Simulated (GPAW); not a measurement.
# Calculated records

### Li/Pd(110): work function by functional and basis

The cell holds 6 atoms: 5 Pd and 1 Li. Cell: a = 3.890 Å, b = 2.751 Å, c = 23.520 Å, α = 90.0°, β = 90.0°, γ = 90.0°. Vacuum lies along c.

```
method                              : GPAW, PAW setups; slab in vacuum (and 2 further levels or steps)
program                             : GPAW 26.7.0
settings of one run                 : mode pw, cutoff 400 eV, PBE, k mesh (8, 11), fermi-dirac smearing, smearing width 0.1 eV, nbands 300, dipole on, probe 5.8 Å
cost                                : 10 runs, 4.8 h in all on 1 thread of Arm Neoverse V1, shared host (the runs of this entry)
notes                               : The in-plane lattice was kept as typed, which isn’t the functional’s own and leaves some strain; spin-orbit coupling and temperature are left out.
work function, upper and lower face : 2.868 and 4.864 eV
dipole along the normal             : 0.118 e Å
```

With plane waves and PBE the work function is 2.87 eV on the upper face and 4.86 eV on the lower. The two faces differ by 2.0 eV, the step that the slab's dipole makes (e p/(ε0 A) gives 2.0 eV), so the dipole layer is needed.

[Logs are printed without paths, hosts, clocks, repeated set-up lines and the standing remarks that a program may print on its own settings, such as how far it seeks lower states.]

[Hosts, paths, dates, database ids (printed as entryN), source tags and the programs' standing remarks are cut or masked in the printed files.]
